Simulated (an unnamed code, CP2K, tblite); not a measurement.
## Codes compared on Janus WSSe, 2 layers (53 atoms)

Aim: run Janus WSSe, 2 layers (53 atoms) in several programs and set results side by side. A plane-wave run serves as the reference.

Method: Kohn-Sham DFT, PBE, PAW, plane waves, in the unnamed code.

## (1) The starting structure

The cell holds 53 atoms: 18 W, 17 S and 18 Se. Its edges and angles: a = 9.467 Å, b = 9.467 Å, c = 23.650 Å, α = 90.0°, β = 90.0°, γ = 120.0°. It derives from WSeS (Janus WSSe). 2 layers of Janus WSSe (a = 3.22 Å), 3 x 3 cells, biaxial strain -2 %, every second layer slid by 0.000 of a1 + 2 a2; facing planes 3.19 Å apart; 14 Å of vacuum; 1 S removed at random; displaced by a Gaussian of 0.02 Å. Then every atom was moved at random, 0.05 Å r.m.s. a Cartesian component. Regions: layer 1, 27 atoms (9 W, 9 S and 9 Se); layer 2, 26 atoms (9 W, 8 S and 9 Se). Vacuum lies along c.

## (2) The reference run

The PAW files are the set soft_2.

input.yaml

```yaml
crystal:
  lattice:
    - [9.4668, 0.0, 0.0]
    - [-4.7334, 8.19849, 0.0]
    - [0.0, 0.0, 23.65]
  atoms:
    - { symbol: W, position: [0.10729, 0.22538, 0.37043] }
    - { symbol: S, position: [0.21497, 0.11051, 0.43193] }
    - { symbol: Se, position: [0.21372, 0.1012, 0.29276] }
    - { symbol: W, position: [0.10481, 0.55475, 0.36724] }
    [... 43 atom lines left out ...]
    - { symbol: W, position: [0.78164, 0.55616, 0.63935] }
    - { symbol: S, position: [0.89736, 0.45282, 0.70716] }
    - { symbol: Se, position: [0.88404, 0.4343, 0.57062] }
    - { symbol: W, position: [0.78723, 0.89424, 0.64143] }
    - { symbol: S, position: [0.88894, 0.7801, 0.70819] }
    - { symbol: Se, position: [0.89573, 0.78094, 0.56858] }
kpoints:
  mp_grid: { grid: [1, 1, 1] }
hamiltonian:
  xc: pbe
scf:
  occupations: { method: fermi_dirac, width: 0.05 }
output:
  forces: true
  eigenvalues: true
  populations: true
```

Run with:

```bash
$ dft run input.yaml --threads 4 --pin off --max-ram 8192MiB --backend cpu --events-out ev --progress --plain --runs-dir out
```

Output:

```text
[...]
Pseudopotentials: kind: paw
Pseudopotential: W, paw, valence charge 14, recommended cutoff 420 eV (normal), W.paw
Pseudopotential: S, paw, valence charge 6, recommended cutoff 420 eV (normal), S.paw
Pseudopotential: Se, paw, valence charge 16, recommended cutoff 420 eV (normal), Se.paw
[... 5 lines on functional and potentials left out ...]
Crystal: 53 atoms, lattice volume = 1835.558 Å³
Basis set: ecut = 420 eV, 35971 PW (Γ), exchange–correlation on 128×128×320 points (8 copies of the dense FFT grid, shifted against one another)
Bands: 386, of which v1, the nominal top of the filled ones, is band 321 counted from 1 (320 counted from 0)
Symmetry: 1 space group operations
Space group: P1 (ITA 1), of the structure as read, at distance tolerance 1.2e-4 Å
k-points: 1
[... 7 lines on functional and potentials left out ...]
Initial density: superposition of atomic densities (neutral atoms: chi_scale 0, normalization atom), corrected by the library's trained network
Initial wavefunctions: pseudopotential atomic-orbital guess
[...]
SCF iter   1: F=—  HF=-300730.251764 eV  |F-HF|=—  |Δ(HF+E_count)|=         —  Δρ=6.97e-3  dr2=1.95e0  ethr=1.77e-3  ⟨swp⟩=7.0  Hψ=1581  notcnv=0
preconditioner: auto → Resta (q_TF=auto, 2.290 Å⁻¹)  ε∞=4.2  [insulator: Δε(μ)=0.963 eV  Ē_g=8.665 eV  σ=0.050 eV  W_gap=1.00  n_scr=394 (ndim 8)  ℏωp=15.5 eV  f_vac=0.466  D(μ)=0.01/eV (n_scr^D=0)  ε∞_Penn≈4.2  vacuum switching on, ρ_ref=5.4e-3 e/Å³]
[...]
SCF iter  12: F=—  HF=-300730.044914 eV  |F-HF|=—  |Δ(HF+E_count)|=   8.99e-8  Δρ=2.19e-6  dr2=1.54e-7  ethr=2.25e-10  ⟨swp⟩=3.0  Hψ=466  notcnv=0  defer=40
SCF iter  13: F=-300730.044915 eV  HF=-300730.044915 eV  |F-HF|=9.90e-10  |Δ(HF+E_count)|=   1.39e-7  Δρ=1.31e-6  dr2=7.37e-8  ethr=1.56e-11  ⟨swp⟩=17.0  Hψ=2230  notcnv=0
SCF 1 converged in 13 iterations: F = -300730.044915 eV  dr2 = 7.37e-8
[...]
SCF converged after 13 iterations
Free energy (F): -300730.044915 eV
Harris-Foulkes:  -300730.044915 eV  (|F-HF|=9.90e-10)
Internal energy: -300730.044701 eV  (E = F + TS)
E sigma→0 (E₀):  -300730.044808 eV
Entropy (-TS):   -0.000214 eV (-0.004 meV/atom)
Fermi energy:    5.204265 eV
--- Per-component energies (eV) ---
[...]
Σ components = -300730.044915   (vs F -300730.044915, Δ=0.00e0)
--- Forces (eV/Å), atoms counted from 1 ---
  atom   1  W      0.95347723    -0.89970743    -2.03860621
  atom   2  S      1.01773056    -0.58068920    -0.19275715
  atom   3  Se    -0.16813806     0.49001617     0.67439075
  atom   4  W      2.93786654    -0.26622857     0.14727931
[...]
atom  53  Se    -0.08427078     0.11150385    -0.16574230
  max |Σ_I F_I| component: 9.63e-5 eV/Å
--- Band table (eV) ---
  k-point 0: bands = ["-69.8295", "-69.8242", "-69.7855", "-69.7710", [... 370 levels ...], "8.4891", "8.5450", "8.5460", "8.5631", "8.5923", "8.6814", "8.7252", "8.7512", "8.7911", "8.8292", "8.8498", "9.1634"]
--- Löwdin populations: 53 sites ---
  site symbol       q [e]
     0      W     13.6411
     1      S      6.1272
     2     Se     16.0994
[...]
52     Se     16.0371
  spilling = 0.006135 (of n_electrons = 642.000000)
```

Run time: 39 s. Hardware: 4 threads of Arm Neoverse V1, shared host; peak memory 2.3 GiB.

In the SCF lines HF is the Harris–Foulkes energy and dr2 the Hartree energy of the density residual, in eV; the loop may stop once dr2 is under the threshold and the program's other checks hold. Hψ counts applications of the Hamiltonian.

Numbers from this run:

```yaml
free_energy: -300730.0449 eV
free_energy_per_atom: -5674.1518 eV/atom
scf_cycles: 13
r_m_s_force_component: 1.417 eV/Å
longest_force: 5.261 eV/Å
fermi_energy: 5.204 eV
spacing_of_highest_filled_and_lowest_empty_level: 0.9803 eV
spilling_of_the_projection: 0.006135
```

Neighbours are counted within 3.30 Å (Se-W), 3.12 Å (W-S).

Length of the force by element and coordination:

| element | coordination | atoms | mean length of the force (eV/Å) | spread | least | most |
| --- | --- | --- | --- | --- | --- | --- |
| S | all | 17 | 1.84 | 1.03 | 0.531 | 4.25 |
| Se | all | 18 | 1.69 | 0.897 | 0.217 | 3.31 |
| W | all | 18 | 2.94 | 1.13 | 1.11 | 5.26 |
| W | 5 | 3 | 3.24 | 0.809 | 2.30 | 4.28 |
| W | 6 | 15 | 2.88 | 1.17 | 1.11 | 5.26 |

Löwdin charges by element and coordination (they lack the spilled electrons, 0.074 e an atom on average):

| element | coordination | atoms | mean charge (e) | spread | least | most |
| --- | --- | --- | --- | --- | --- | --- |
| S | all | 17 | -0.0645 | 0.0434 | -0.131 | 0.0495 |
| Se | all | 18 | -0.0289 | 0.0358 | -0.113 | 0.0157 |
| W | all | 18 | 0.309 | 0.0261 | 0.264 | 0.359 |
| W | 5 | 3 | 0.330 | 0.0135 | 0.318 | 0.349 |
| W | 6 | 15 | 0.304 | 0.0259 | 0.264 | 0.359 |

By region:

| region | atoms | mean length of the force (eV/Å) |
| --- | --- | --- |
| layer 1 | 27 | 2.06 |
| layer 2 | 26 | 2.26 |

The levels nearest the highest filled one (over half full), pooled over k-points and spins:

| level less the highest filled one (eV) | occupation |
| --- | --- |
| -0.853 | 2 |
| -0.739 | 2 |
| -0.293 | 2 |
| -0.203 | 2 |
| -0.120 | 2 |
| 0 | 2 |
| 0.980 | 0 |
| 0.985 | 0 |
| 0.999 | 0 |
| 1.08 | 0 |
| 1.27 | 0 |
| 1.32 | 0 |

## (3) What was run beside it

The programs:
- CP2K 2026.2: Gaussian basis with GTH pseudopotentials and a plane-wave density; labels give functional, basis (MOLOPT sets; SR short-range, UZH the newer set with its own potentials), grid cutoff/relative cutoff and solver (OT: orbital transformation; TRS4, TC2, SIGN: linear-scaling purification with its sparsity filter), or its built-in tight binding.
- tblite 0.8.0: extended tight binding, driven from Python.

All use the same cell and atoms; the electronic-structure runs use the same k-mesh, and an electronic temperature of 580 K (0.05 eV) where levels are smeared.

Differences are against the plane-wave reference, forces as r.m.s. over components; share is that over the reference's r.m.s. force, slope the least-squares factor from reference forces to these. Total energies of different programs have different zeros and aren't compared.

| run | Δ force, r.m.s. (meV/Å) | share (%) | slope | Δ gap (eV) | cores | CPU time | memory (GiB) |
| --- | --- | --- | --- | --- | --- | --- | --- |
| reference | - | - | - | - | 4 | 2.4 min | 2.3 |
| CP2K LDA, DZVP-MOLOPT-SR, 600/60 Ry, diagonalisation | 406 | 28.6 | 0.820 | 0.0366 | 2 | - | - |
| CP2K PBE+D3(BJ), DZVP-MOLOPT-SR, 600/60 Ry, diagonalisation | 87.1 | 6.15 | 0.994 | -0.0344 | 2 | - | - |
| CP2K PBE, DZVP-MOLOPT-SR, 210/60 Ry, diagonalisation (coarse) | 66.2 | 4.67 | 1.002 | -0.0344 | 1 | - | - |
| CP2K PBE, DZVP-MOLOPT-SR, 600/60 Ry, diagonalisation | 67.8 | 4.79 | 1.002 | -0.0344 | 2 | - | - |
| CP2K PBE, DZVP-UZH, 600/60 Ry, diagonalisation | 45.6 | 3.22 | 1.010 | -0.0482 | 2 | - | - |
| CP2K PBE, TZV2P-UZH, 600/60 Ry, diagonalisation | 62.8 | 4.43 | 0.979 | -0.0095 | 2 | - | - |
| CP2K revPBE, PBE potentials, DZVP-MOLOPT-SR, 600/60 Ry, diagonalisation | 63.8 | 4.50 | 1.008 | -0.0361 | 2 | - | - |
| tblite GFN1-xTB | 526 | 37.1 | 1.163 | - | 1 | - | - |

Rows marked coarse were listed beforehand as settings not expected to be converged; some can still land near the reference.

CPU time is summed over cores on a shared host, where runs went side by side, so it is rough.

Runs without a result: CP2K GFN1-xTB, diagonalisation (not converged, the SCF not settling); CP2K PBE, DZVP-MOLOPT-SR, 420/60 Ry, diagonalisation (cut off at its time limit); CP2K PBE, SZV-MOLOPT-SR, 600/60 Ry, diagonalisation (cut off at its time limit).

Mean charges by element (e), by run and scheme:

| run | scheme | W | S | Se |
| --- | --- | --- | --- | --- |
| reference | Löwdin | +0.31 | -0.06 | -0.03 |
| CP2K LDA, DZVP-MOLOPT-SR, 600/60 Ry, diagonalisation | Mulliken | -0.37 | +0.34 | +0.05 |
| CP2K LDA, DZVP-MOLOPT-SR, 600/60 Ry, diagonalisation | Hirshfeld | +0.11 | -0.08 | -0.04 |
| CP2K PBE+D3(BJ), DZVP-MOLOPT-SR, 600/60 Ry, diagonalisation | Mulliken | -0.54 | +0.46 | +0.11 |
| CP2K PBE+D3(BJ), DZVP-MOLOPT-SR, 600/60 Ry, diagonalisation | Hirshfeld | +0.08 | -0.07 | -0.02 |
| CP2K PBE, DZVP-MOLOPT-SR, 600/60 Ry, diagonalisation | Mulliken | -0.54 | +0.46 | +0.11 |
| CP2K PBE, DZVP-MOLOPT-SR, 600/60 Ry, diagonalisation | Hirshfeld | +0.08 | -0.07 | -0.02 |
| CP2K PBE, DZVP-UZH, 600/60 Ry, diagonalisation | Mulliken | -0.33 | +0.13 | +0.21 |
| CP2K PBE, DZVP-UZH, 600/60 Ry, diagonalisation | Hirshfeld | +0.08 | -0.07 | -0.01 |
| CP2K PBE, TZV2P-UZH, 600/60 Ry, diagonalisation | Mulliken | +0.04 | -0.15 | +0.11 |
| CP2K PBE, TZV2P-UZH, 600/60 Ry, diagonalisation | Hirshfeld | +0.08 | -0.07 | -0.02 |
| CP2K revPBE, PBE potentials, DZVP-MOLOPT-SR, 600/60 Ry, diagonalisation | Mulliken | -0.54 | +0.45 | +0.11 |
| CP2K revPBE, PBE potentials, DZVP-MOLOPT-SR, 600/60 Ry, diagonalisation | Hirshfeld | +0.08 | -0.07 | -0.02 |
| tblite GFN1-xTB | Mulliken | +0.24 | -0.18 | -0.07 |

The reference's Löwdin charges lack the electrons that the projection spills, 0.074 e an atom on average.

Within one program, basis, potentials and functional, energies share a zero. Each run against its twin at the usual cutoff or grid and solver:

| run | twin | Δ energy (meV/atom) | Δ force, r.m.s. (meV/Å) |
| --- | --- | --- | --- |
| CP2K PBE, DZVP-MOLOPT-SR, 210/60 Ry, diagonalisation | DZVP-MOLOPT-SR, 600/60 Ry, diagonalisation | 0.0701 | 5.46 |

## (4) Outcome

| Quantity | Value |
| --- | --- |
| reference r.m.s. force component | 1.42 eV/Å |
| nearest in forces | CP2K PBE, DZVP-UZH, 600/60 Ry, diagonalisation, 3.2 % |
| farthest in forces | tblite GFN1-xTB, 37 % |

**Reading.** The PBE runs in local orbitals, coarse settings apart, differ by 3.2 % (CP2K PBE, DZVP-UZH, 600/60 Ry, diagonalisation) to 4.8 % (CP2K PBE, DZVP-MOLOPT-SR, 600/60 Ry, diagonalisation); basis, grid and potentials can all enter. Tight binding differs by 37 % (tblite GFN1-xTB); it is another model, with fitted parameters of its own, and the xTB methods hold dispersion. Rows with another functional or a dispersion term differ by 4.5 % (CP2K revPBE, PBE potentials, DZVP-MOLOPT-SR, 600/60 Ry, diagonalisation) to 29 % (CP2K LDA, DZVP-MOLOPT-SR, 600/60 Ry, diagonalisation), which mixes the change of model with differences of basis and potentials, some of them made for another functional. Runs with settings chosen to be coarse differ by 4.7 % (CP2K PBE, DZVP-MOLOPT-SR, 210/60 Ry, diagonalisation), their programs' other errors included. At the same functional, gaps differ from the reference's 0.980 eV by between -0.05 and -0.01 eV. These are spacings on the run's k-points, which needn't hold the band edges. Charges hang on model, scheme and program or settings: among these rows the mean for W runs from -0.54 to +0.31 e, even in sign. In the reference: filled and empty levels are parted by 0.980 eV at Γ alone; the mesh holds the band edges only if they fold onto it, so the gap at this level can be narrower or closed. In the reference: mean Löwdin charges: S -0.06, Se -0.03, W +0.31 e (they miss 0.61 % of the electrons, so they add up to more than the cell's charge). Periodic xTB results under one method name differ between programs and library versions. The potentials hold different valence shells: 642 electrons in the reference, 462 in CP2K with TZV2P-UZH; this bears on differences. The electronic-structure runs sample only Γ, in a cell whose shortest periodic width is 8 Å. Spin–orbit coupling is left out, which matters for the levels of the heavy elements.

[Also dropped from logs without a mark: logging warnings of Python, and SIESTA's first energy breakdown and zero terms.]

[Logs are printed without paths, hosts, clocks, repeated set-up lines and the standing remarks that a program may print on its own settings, such as how far it seeks lower states.]

[Hosts, paths, dates, database ids (printed as entryN), source tags and the programs' standing remarks are cut or masked in the printed files.]
